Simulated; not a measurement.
# V/AlN/V: the effect of an inserted layer, part 2 of 7

The clean V/AlN/V junction against two with a changed interface. Both electrodes are V bcc(001); the barrier is AlN rock salt(001) (non-polar). In the first transport cell, after relaxation, the nearest pair of electrode and barrier is V–N at 1.99 Å, along the normal, at the lower face and V–N at 1.99 Å, along the normal, at the upper one. Added layers are forced onto the same net, whatever their own spacing. All share a net of side 2.98 Å, which strains the lower electrode by +0.0 % and the barrier by +3.5 %, against typed lattice constants near PBE's. The first steps treat the bulk electrodes alone.

PBE DFT, plane waves, PAW files (the session's first sound run).

So far: The starting structure; The strained electrode.

### 3. Relaxing the interfaces, 16 atoms

System of this step: V/AlN/V. The cell holds 16 atoms: 8 V, 4 N and 4 Al. Cell: a = 2.980 Å, b = 2.980 Å, c = 35.473 Å, α = 90.0°, β = 90.0°, γ = 90.0°. Vacuum lies along c.

The starting distances are typed guesses, too rough for a quantity that is exponential in distance. A short slab in vacuum serves: only the barrier and the layers next to it are taken over, and later cells can add or drop layers in the barrier's middle. The dipole correction removes the field that unlike faces would set up across the vacuum.

File input.yaml:

```yaml
crystal:
  lattice:
    - [2.98, 0.0, 0.0]
    - [0.0, 2.98, 0.0]
    - [0.0, 0.0, 35.4734257633]
  atoms:
    - { symbol: V, position: [0.5, 0.5, 0.2255209309] }
    - { symbol: V, position: [0.0, 0.0, 0.2675242043] }
    - { symbol: V, position: [0.5, 0.5, 0.3095274776] }
    - { symbol: V, position: [0.0, 0.0, 0.351530751] }
    - { symbol: "N", position: [0.0, 0.0, 0.4160861175] }
    - { symbol: Al, position: [0.5, 0.5, 0.4160861175] }
    - { symbol: "N", position: [0.5, 0.5, 0.4720287058] }
    - { symbol: Al, position: [0.0, 0.0, 0.4720287058] }
    - { symbol: "N", position: [0.0, 0.0, 0.5279712942] }
    - { symbol: Al, position: [0.5, 0.5, 0.5279712942] }
    - { symbol: "N", position: [0.5, 0.5, 0.5839138825] }
    - { symbol: Al, position: [0.0, 0.0, 0.5839138825] }
    - { symbol: V, position: [0.5, 0.5, 0.648469249] }
    - { symbol: V, position: [0.0, 0.0, 0.6904725224] }
    - { symbol: V, position: [0.5, 0.5, 0.7324757957] }
    - { symbol: V, position: [0.0, 0.0, 0.7744790691] }
kpoints:
  mp_grid: { grid: [8, 8, 1] }
scf:
  occupations: { method: fermi_dirac, width: 0.1 }
  max_iter: 150
hamiltonian:
  xc: pbe
efield:
  axis: 3
  dipole_correction: true
relax:
  f_tol: 0.04
  max_steps: 60
output:
  forces: true
```

Command:

```console
dft run input.yaml --threads 4 --pin off --max-ram 10240MiB --backend cpu --events-out ev --progress --plain --runs-dir out
```

Numbers of over 12 decimals in the logs are rounded to 6 here.

Output:

```text
[...]
Crystal: 16 atoms, lattice volume = 315.018 Å³
Basis set: ecut = 420 eV, 5955 PW (Γ), exchange–correlation on 40×40×480 points (8 copies of the dense FFT grid, shifted against one another)
Bands: 84, of which v1, the nominal top of the filled ones, is band 68 counted from 1 (67 counted from 0)
Symmetry: 8 space group operations
k-points: 15 of 64
[...]
SCF iter   1: F=—  HF=-26990.227733 eV  |F-HF|=—  |Δ(HF+E_count)|=         —  Δρ=2.06e-2  dr2=1.36e1  ethr=1.77e-3  p=0.000 e·Å  D=9.28e-14 V/Å  ΔV_dip=-0.00 eV  dr2_dipole=2.73e-8  V_vac-E_F(+/−)=3.80/3.80 eV  ⟨swp⟩=8.8  Hψ=5771  notcnv=0
efield: sawtooth ramp at fractional position 0.9500 (placed from the atoms, in the widest stretch of the axis that holds none; the zero of the levels goes with the place), width 0.1000; the density the first Hamiltonian is built on has a dipole p = 0.000 e·Å; the dipole correction subtracts the counter field D = 9.28e-14 V/Å, which shifts the + side's vacuum level by -0.00 eV against the − side's; the planar-averaged density in the ramp window peaks in size at 1.2e-4 e/Å³
[...]
SCF iter   2: F=—  HF=-26990.109355 eV  |F-HF|=—  |Δ(HF+E_count)|=   1.18e-1  Δρ=7.72e-3  dr2=1.10e0  ethr=1.77e-3  p=0.000 e·Å  D=1.94e-5 V/Å  ΔV_dip=-0.00 eV  dr2_dipole=4.05e-7  V_vac-E_F(+/−)=3.83/3.83 eV  ⟨swp⟩=2.3  Hψ=1615  notcnv=0
[...]
SCF iter   6: F=-26990.078971 eV  HF=-26990.078984 eV  |F-HF|=1.26e-5  |Δ(HF+E_count)|=   6.72e-6  Δρ=7.40e-5  dr2=3.89e-5  ethr=2.94e-8  p=0.000 e·Å  D=3.10e-6 V/Å  ΔV_dip=-0.00 eV  dr2_dipole=4.90e-8  V_vac-E_F(+/−)=3.88/3.88 eV  ⟨swp⟩=4.1  Hψ=5033  notcnv=0
WARN: efield: at this solve's end the planar-averaged density reaches 1.59e-5 e/Å³ inside the ramp window [0.9218, 0.0782] (bound 1e-5 e/Å³), and -8.91e-6 e/Å³ on another of its planes; by the running means of the window's planes the mean density over a ramp is at most 1.17e-5 e/Å³, which is held to the bound (the quickstart, § The vacuum guard, A window that rings); the window's nearer edge stands 5.23 Å from this s [...]
SCF 1 converged in 6 iterations: F = -26990.078971 eV  dr2 = 3.89e-5
[...]
relax step   1: F+E_penalty+E_count = -26990.07897114 eV  Δ(F+E_penalty+E_count) = +0.000e0 eV  max|allowed force component| = 7.501e-1 eV/Å  Δτ_max = 0.0000 Å  (6 SCF iters, dr2 threshold 4.00e-5 eV, accepted)
[...]
SCF iter   1: F=—  HF=-26991.197954 eV  |F-HF|=—  |Δ(HF+E_count)|=         —  Δρ=4.66e-2  dr2=7.22e1  ethr=3.10e-3  p=0.000 e·Å  D=3.10e-6 V/Å  ΔV_dip=-0.00 eV  dr2_dipole=1.92e-7  V_vac-E_F(+/−)=3.97/3.97 eV  ⟨swp⟩=5.5  Hψ=3467  notcnv=0
efield: sawtooth ramp at fractional position 0.9500 (handed on by an earlier solve), width 0.1000; the density the first Hamiltonian is built on has a dipole p = 0.000 e·Å; the dipole correction subtracts the counter field D = 3.10e-6 V/Å, which shifts the + side's vacuum level by -0.00 eV against the − side's; the planar-averaged density in the ramp window peaks in size at 1.5e-5 e/Å³
[...]
SCF iter   2: F=—  HF=-26990.644086 eV  |F-HF|=—  |Δ(HF+E_count)|=   5.54e-1  Δρ=2.07e-2  dr2=3.54e0  ethr=3.10e-3  p=0.000 e·Å  D=9.55e-6 V/Å  ΔV_dip=-0.00 eV  dr2_dipole=1.10e-6  V_vac-E_F(+/−)=3.32/3.32 eV  ⟨swp⟩=2.6  Hψ=1718  notcnv=0
[...]
SCF iter   9: F=-26990.480059 eV  HF=-26990.480061 eV  |F-HF|=2.20e-6  |Δ(HF+E_count)|=   1.16e-7  Δρ=2.15e-5  dr2=3.04e-6  ethr=2.59e-8  p=-0.000 e·Å  D=-1.62e-7 V/Å  ΔV_dip=0.00 eV  dr2_dipole=2.80e-11  V_vac-E_F(+/−)=3.85/3.85 eV  ⟨swp⟩=4.1  Hψ=3107  notcnv=0
SCF 2 converged in 9 iterations: F = -26990.480059 eV  dr2 = 3.04e-6
[...]
relax step   2: F+E_penalty+E_count = -26990.48005870 eV  Δ(F+E_penalty+E_count) = -4.011e-1 eV  max|allowed force component| = 4.911e-1 eV/Å  Δτ_max = 0.1904 Å  (9 SCF iters, dr2 threshold 3.52e-5 eV, accepted)
SCF iter   1: F=—  HF=-26991.680740 eV  |F-HF|=—  |Δ(HF+E_count)|=         —  Δρ=5.39e-2  dr2=9.29e1  ethr=3.10e-3  p=-0.000 e·Å  D=-1.62e-7 V/Å  ΔV_dip=0.00 eV  dr2_dipole=5.42e-8  V_vac-E_F(+/−)=3.95/3.95 eV  ⟨swp⟩=5.8  Hψ=3759  notcnv=0
[...]
SCF iter   9: F=-26990.712577 eV  HF=-26990.712578 eV  |F-HF|=9.14e-7  |Δ(HF+E_count)|=   6.59e-7  Δρ=2.40e-5  dr2=2.21e-6  ethr=1.11e-8  p=-0.000 e·Å  D=-3.63e-7 V/Å  ΔV_dip=0.00 eV  dr2_dipole=2.43e-10  V_vac-E_F(+/−)=3.82/3.82 eV  ⟨swp⟩=3.3  Hψ=4147  notcnv=0
SCF 3 converged in 9 iterations: F = -26990.712577 eV  dr2 = 2.21e-6
relax step   3: F+E_penalty+E_count = -26990.71257666 eV  Δ(F+E_penalty+E_count) = -2.325e-1 eV  max|allowed force component| = 6.791e-1 eV/Å  Δτ_max = 0.1949 Å  (9 SCF iters, dr2 threshold 1.51e-5 eV, accepted)
[...]
relax step   4: F+E_penalty+E_count = -26990.75724397 eV  Δ(F+E_penalty+E_count) = -4.467e-2 eV  max|allowed force component| = 5.192e-1 eV/Å  Δτ_max = 0.2000 Å  (8 SCF iters, dr2 threshold 1.00e-4 eV, accepted)
[...]
relax step   5: F+E_penalty+E_count = -26990.80794479 eV  Δ(F+E_penalty+E_count) = -5.070e-2 eV  max|allowed force component| = 3.717e-2 eV/Å  Δτ_max = 0.0668 Å  (6 SCF iters, dr2 threshold 1.00e-4 eV, accepted)
[...]
SCF iter   5: F=-26990.807993 eV  HF=-26990.807993 eV  |F-HF|=8.64e-9  |Δ(HF+E_count)|=   3.49e-9  Δρ=1.40e-6  dr2=1.24e-8  ethr=7.35e-11  p=-0.000 e·Å  D=-1.04e-7 V/Å  ΔV_dip=0.00 eV  dr2_dipole=9.55e-13  V_vac-E_F(+/−)=3.79/3.79 eV  ⟨swp⟩=4.8  Hψ=4197  notcnv=0
SCF 6 converged in 5 iterations: F = -26990.807993 eV  dr2 = 1.24e-8
relax step   6: F+E_penalty+E_count = -26990.80799253 eV  Δ(F+E_penalty+E_count) = -4.774e-5 eV  max|allowed force component| = 3.884e-2 eV/Å  Δτ_max = 0.0000 Å  (5 SCF iters, accepted)
SCF converged after 5 iterations
Free energy (F): -26990.807993 eV
[...]
Internal energy: -26990.360748 eV  (E = F + TS)
E sigma→0 (E₀):  -26990.584370 eV
Entropy (-TS):   -0.447245 eV (-27.953 meV/atom)
Fermi energy:    7.002796 eV
Dipole field:    D = -0.000001 V/Å  (p = -0.000002 e·Å, saw-weighted, corrected)
Work function:   Φ+ = 3.7927 eV   Φ− = 3.7926 eV
Levels:          The Fermi level and band energies are counted from a zero that moves with the ramp; work functions are not
[...]
--- Forces (eV/Å), atoms counted from 1 ---
  atom   1  V      0.00000000     0.00000000    -0.00512327
  atom   2  V     -0.00000000     0.00000000     0.02143469
  atom   3  V      0.00000000     0.00000000    -0.00677564
  atom   4  V     -0.00000000     0.00000000    -0.03164999
  atom   5  N     -0.00000000     0.00000000     0.03883710
  atom   6  Al    -0.00000000     0.00000000    -0.00671586
  atom   7  N      0.00000000     0.00000000     0.01087894
  atom   8  Al    -0.00000000     0.00000000    -0.01798058
  atom   9  N      0.00000000     0.00000000    -0.01088332
  atom  10  Al     0.00000000     0.00000000     0.01798607
  atom  11  N      0.00000000     0.00000000    -0.03884012
  atom  12  Al    -0.00000000     0.00000000     0.00671244
  atom  13  V      0.00000000     0.00000000     0.03164204
  atom  14  V      0.00000000     0.00000000     0.00682626
  atom  15  V     -0.00000000     0.00000000    -0.02141854
  atom  16  V     -0.00000000     0.00000000     0.00506991
  max |Σ_I F_I| component: 1.29e-7 eV/Å
--- Relaxed structure (6 steps of the walk, 6 accepted, 0 SCFs on fresh bases) ---
  F+E_penalty+E_count = -26990.80799253 eV   max|allowed force component| = 3.884e-2 eV/Å
  atoms:
    - { symbol: V, position: [0.5, 0.5, 0.241342] }
    - { symbol: V, position: [0, 0.0, 0.279380] }
    - { symbol: V, position: [0.5, 0.5, 0.323241] }
    - { symbol: V, position: [0, 0.0, 0.360933] }
    - { symbol: N, position: [0, 0.0, 0.417102] }
    - { symbol: Al, position: [0.5, 0.5, 0.414758] }
    - { symbol: N, position: [0.5, 0.5, 0.471697] }
    - { symbol: Al, position: [0, 0.0, 0.472325] }
    - { symbol: N, position: [0, 0.0, 0.528303] }
    - { symbol: Al, position: [0.5, 0.5, 0.527675] }
    - { symbol: N, position: [0.5, 0.5, 0.582898] }
    - { symbol: Al, position: [0, 0.0, 0.585242] }
    - { symbol: V, position: [0.5, 0.5, 0.639067] }
    - { symbol: V, position: [0, 0.0, 0.676758] }
    - { symbol: V, position: [0.5, 0.5, 0.720620] }
    - { symbol: V, position: [0, 0.0, 0.758659] }
```

Elapsed: 51 s, on 4 threads of AMD EPYC 7R13 (Zen 3), shared host; peak memory 1 GiB; 3.2 min of CPU time.

The steps of the relaxation:

```
step  energy less that of the first step (eV)  largest force component (eV/Å)
   1                                   0.0000                          0.7501
   2                                  -0.4011                          0.4911
   3                                  -0.6336                          0.6791
   4                                  -0.6783                          0.5192
   5                                  -0.7290                          0.0372
   6                                  -0.7290                          0.0388
```

Forces are held to the 8 operations that the run works with; a distortion that breaks them can't arise in this run.

The atoms that moved most (Å):

```
atom     dx     dy      dz  length
  V1  0.000  0.000   0.561   0.561
 V16  0.000  0.000  -0.561   0.561
 V14  0.000  0.000  -0.486   0.486
  V3  0.000  0.000   0.486   0.486
 V15  0.000  0.000  -0.421   0.421
  V2  0.000  0.000   0.421   0.421
 V13  0.000  0.000  -0.334   0.334
  V4  0.000  0.000   0.334   0.334
```

This step gave:

- free energy: -26990.8080 eV
- Fermi energy: 7.003 eV

The largest force component on a free atom ends at 0.039 eV/Å. At one or more of this run's solves the program warned of density in the dipole ramp over its bound, where dipole, forces and levels can be off.

(Part 2 of 7 ends here.)

[Logs are printed without paths, hosts, clocks, repeated set-up lines and the standing remarks that a program may print on its own settings, such as how far it seeks lower states.]

[Hosts, paths, dates, database ids (printed as entryN), source tags and the programs' standing remarks are cut or masked in the printed files.]
